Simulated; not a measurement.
# Converging the field response of a KF (001) film, part 3 of 3

Aim: a convergence study of the equivalent conductor thickness of a KF (001) film, with the cost of each setting.

Plane-wave DFT, PBE, built-in PAW (the session's first sound run).

So far, equivalent conductor thickness p/(ε₀AE) (Å): step 2 (single point, setting first choice, PBE) 6.84; step 16 (single point, box 28.7 Å (run 5), PBE) 6.83; step 17 (run, box 28.7 Å (run 7), PBE) 6.84; step 18 (single point, box 28.7 Å (run 6), PBE) 6.84; step 19 (LDA) 6.93.

## (20) Run, box 28.7 Å (run 8)

This step: plane-wave DFT, r2SCAN, built-in PAW.

The input, input.yaml:

```yaml
crystal:
  lattice:
    - [3.78302128, 0.0, 0.0]
    - [0.0, 3.78302128, 0.0]
    - [0.0, 0.0, 28.7]
  atoms:
    - { symbol: K, position: [0.5, 0.5, 0.3135888502] }
    - { symbol: F, position: [0.0, 0.0, 0.3135888502] }
    - { symbol: K, position: [0.0, 0.0, 0.4067944251] }
    - { symbol: F, position: [0.5, 0.5, 0.4067944251] }
    - { symbol: K, position: [0.5, 0.5, 0.5] }
    - { symbol: F, position: [0.0, 0.0, 0.5] }
    - { symbol: K, position: [0.0, 0.0, 0.5932055749] }
    - { symbol: F, position: [0.5, 0.5, 0.5932055749] }
    - { symbol: K, position: [0.5, 0.5, 0.6864111498] }
    - { symbol: F, position: [0.0, 0.0, 0.6864111498] }
kpoints:
  mp_grid: { grid: [8, 8, 1] }
hamiltonian:
  xc: r2scan
scf:
  occupations: { method: fixed }
  convergence: { dr2_threshold: 1.0e-10 }
efield:
  axis: 3
  dipole_correction: true
  ramp_position: 0.97
  ramp_width: 0.06
  amplitude: 0.1
output:
  write_potential: true
  write_density: true
  volumetric_format: npy
```

The run is started by

```console
dft run input.yaml --threads 4 --pin off --max-ram 6144MiB --backend cpu --events-out ev --progress --plain --runs-dir out
```

Numbers of over 12 decimals in the logs are rounded to 6 here.

The program printed:

```text
[...]
Crystal: 10 atoms, lattice volume = 410.733 Å³
Basis set: ecut = 500 eV, 10385 PW (Γ), exchange–correlation on 120×120×864 points (64 copies of the dense FFT grid, shifted against one another)
Bands: 50, of which v1, the nominal top of the filled ones, is band 40 counted from 1 (39 counted from 0)
Symmetry: 8 space group operations
k-points: 15 of 64
[...]
k-point 0: bands = [... 36 lower, -3.0618, -2.8416, -2.6569, -2.6569, 2.7044, 3.4515, 3.6381, 4.1427, ... 6 higher]
  k-point 1: bands = [... 36 lower, -3.1050, -2.8401, -2.7458, -2.6999, 2.8794, 3.6378, 3.8457, 4.3731, ... 6 higher]
  k-point 2: bands = [... 36 lower, -3.2081, -2.9452, -2.8408, -2.8027, 3.3849, 4.1617, 4.4056, 5.0171, ... 6 higher]
  k-point 14: bands = [... 36 lower, -3.1592, -2.7686, -2.7686, -2.7683, 5.7530, 5.7530, 6.3027, 6.3027, ... 6 higher]
[key lines of the parts left out:]
SCF converged after 11 iterations
Free energy (F): -11775.531661 eV
Fermi energy:    -2.656854 eV
Dipole field:    D = 0.022967 V/Å  (p = 0.052132 e·Å, saw-weighted, corrected)
```

It took 6.9 s on 4 threads of AMD EPYC 9R45, shared host; peak memory 1.7 GiB.

The dipole corresponds to a conductor 6.592 Å thick, -3.65 % from the first choice, at 2.0 times its CPU time.

## (21) Run, box 28.7 Å (run 9)

This step: plane-wave DFT, PBE, norm-conserving.

input.yaml: that of step 20 with these lines changed.

```diff
@@ -19,3 +19,4 @@
 hamiltonian:
-  xc: r2scan
+  xc: pbe
+  pseudopotentials: { kind: nc }
 scf:
```

The program printed:

```text
[...]
Crystal: 10 atoms, lattice volume = 410.733 Å³
Basis set: ecut = 1320 eV, 44723 PW (Γ)
Bands: 50, of which v1, the nominal top of the filled ones, is band 40 counted from 1 (39 counted from 0)
Symmetry: 8 space group operations
k-points: 15 of 64
[...]
k-point 0: bands = [... 36 lower, -2.5668, -2.3675, -2.1792, -2.1792, 2.4261, 3.2842, 3.4183, 3.9702, ... 6 higher]
  k-point 1: bands = [... 36 lower, -2.6111, -2.3656, -2.2722, -2.2235, 2.6036, 3.4818, 3.6034, 4.2082, ... 6 higher]
  k-point 2: bands = [... 36 lower, -2.7166, -2.4796, -2.3648, -2.3289, 3.1095, 4.0162, 4.1302, 4.8635, ... 6 higher]
  k-point 14: bands = [... 36 lower, -2.6706, -2.2985, -2.2985, -2.2872, 5.6421, 5.6421, 6.1392, 6.1392, ... 6 higher]
[key lines of the parts left out:]
SCF converged after 13 iterations
Free energy (F): -7276.356254 eV
Fermi energy:    -2.179214 eV
Dipole field:    D = 0.023832 V/Å  (p = 0.054095 e·Å, saw-weighted, corrected)
```

Elapsed: 23 s, on 4 threads; peak memory 3.4 GiB.

The dipole corresponds to a conductor 6.840 Å thick, -0.02 % from the first choice, at 6.8 times its CPU time.

## (22) Run, box 28.7 Å (run 10)

This step: plane-wave DFT, PBE, JTH PAW.

input.yaml: that of step 21 with these lines changed.

```diff
@@ -20,3 +20,3 @@
   xc: pbe
-  pseudopotentials: { kind: nc }
+  pseudopotentials: { kind: paw, source: jth }
 scf:
```

The program printed:

```text
[...]
k-point 0: bands = [... 36 lower, -2.5905, -2.3908, -2.2033, -2.2033, 2.4024, 3.2615, 3.3928, 3.9468, ... 6 higher]
  k-point 1: bands = [... 36 lower, -2.6340, -2.3887, -2.2958, -2.2468, 2.5799, 3.4592, 3.5778, 4.1850, ... 6 higher]
  k-point 2: bands = [... 36 lower, -2.7378, -2.5020, -2.3874, -2.3506, 3.0859, 3.9937, 4.1045, 4.8409, ... 6 higher]
  k-point 14: bands = [... 36 lower, -2.6940, -2.3224, -2.3224, -2.3104, 5.6218, 5.6218, 6.1183, 6.1183, ... 6 higher]
[key lines of the parts left out:]
SCF converged after 13 iterations
Free energy (F): -11742.620970 eV
Fermi energy:    -2.203273 eV
Dipole field:    D = 0.023796 V/Å  (p = 0.054014 e·Å, saw-weighted, corrected)
```

Run time: 28 s. Hardware: 4 threads; peak memory 4.3 GiB; 1.8 min of CPU time.

The dipole corresponds to a conductor 6.830 Å thick, -0.17 % from the first choice, at 8.2 times its CPU time.

## (23) Side by side

Times are for 4 threads of AMD EPYC 9R45, shared host. The runs compared:

```tsv
no.	setting	equivalent conductor thickness p/(ε₀AE) (Å)	time	memory (GiB)
1	first choice	6.841	3.5 s	0.9
2	cutoff 250 eV	6.800	1.8 s	0.57
3	cutoff 330 eV	6.835	2.6 s	0.74
4	cutoff 600 eV	6.843	6.2 s	1.3
5	mesh 1x1	7.558	0.53 s	0.42
6	mesh 2x2	6.855	0.78 s	0.63
7	mesh 4x4	6.841	1.4 s	0.72
8	mesh 16x16	6.841	10 s	1.3
9	vacuum 10 Å	6.839	2.4 s	0.75
10	vacuum 14 Å	6.842	3 s	0.82
11	vacuum 26 Å	6.842	4.6 s	1.1
12	field 0.005 V/Å	6.841	3.5 s	0.91
13	field 0.03 V/Å	6.841	3.3 s	0.90
14	field 0.3 V/Å	6.846	3.6 s	0.90
15	SCF threshold 1e-04 eV	6.832	3.3 s	0.90
16	SCF threshold 1e-06 eV	6.842	3.7 s	0.89
17	SCF threshold 1e-08 eV	6.841	3.5 s	0.90
18	LDA, built-in PAW (420 eV)	6.934	3.6 s	0.89
19	r2SCAN, built-in PAW (500 eV)	6.592	6.9 s	1.7
20	PBE, norm-conserving (1320 eV)	6.840	23 s	3.4
21	PBE, JTH PAW (1500 eV)	6.830	28 s	4.3
```

## (24) Results

| Item | Value |
| --- | --- |
| equivalent conductor thickness, first choice | 6.841 Å |
| equivalent conductor thickness, cutoff 600 eV | 6.843 Å |
| equivalent conductor thickness, mesh 1x1 | 7.558 Å |
| equivalent conductor thickness, vacuum 26 Å | 6.842 Å |
| equivalent conductor thickness, LDA, built-in PAW (420 eV) | 6.934 Å |
| equivalent conductor thickness, r2SCAN, built-in PAW (500 eV) | 6.592 Å |

In words: The first choice gives 6.84 Å. Numerical settings off by more than 1 % against it: mesh 1x1 (+10.5 %). The cheapest single change that stays within 0.5 % is mesh 2x2, at 20 % of the CPU time. Functionals and files move it by +1.4 % (LDA, built-in PAW (420 eV)), -3.6 % (r2SCAN, built-in PAW (500 eV)), under 0.1 % (PBE, norm-conserving (1320 eV)) and -0.2 % (PBE, JTH PAW (1500 eV)). The film is symmetric and its atoms are held, so the dipole is the electronic response to the field alone. Times of a few seconds on a shared host rank the settings only roughly. In 2 runs of the series (cutoff 250 eV and vacuum 10 Å) the program warns that electrons reach the sawtooth's ramp, which makes dipole and work function less sure.

[Logs are printed without paths, hosts, clocks, repeated set-up lines and the standing remarks that a program may print on its own settings, such as how far it seeks lower states.]

[Hosts, paths, dates, database ids (printed as entryN), source tags and the programs' standing remarks are cut or masked in the printed files.]

[Maps of the electrostatic potential energy from the program leave out the sawtooth potential of an applied field or a dipole correction, so their vacuum need not be flat; planar profiles and work functions include it.]
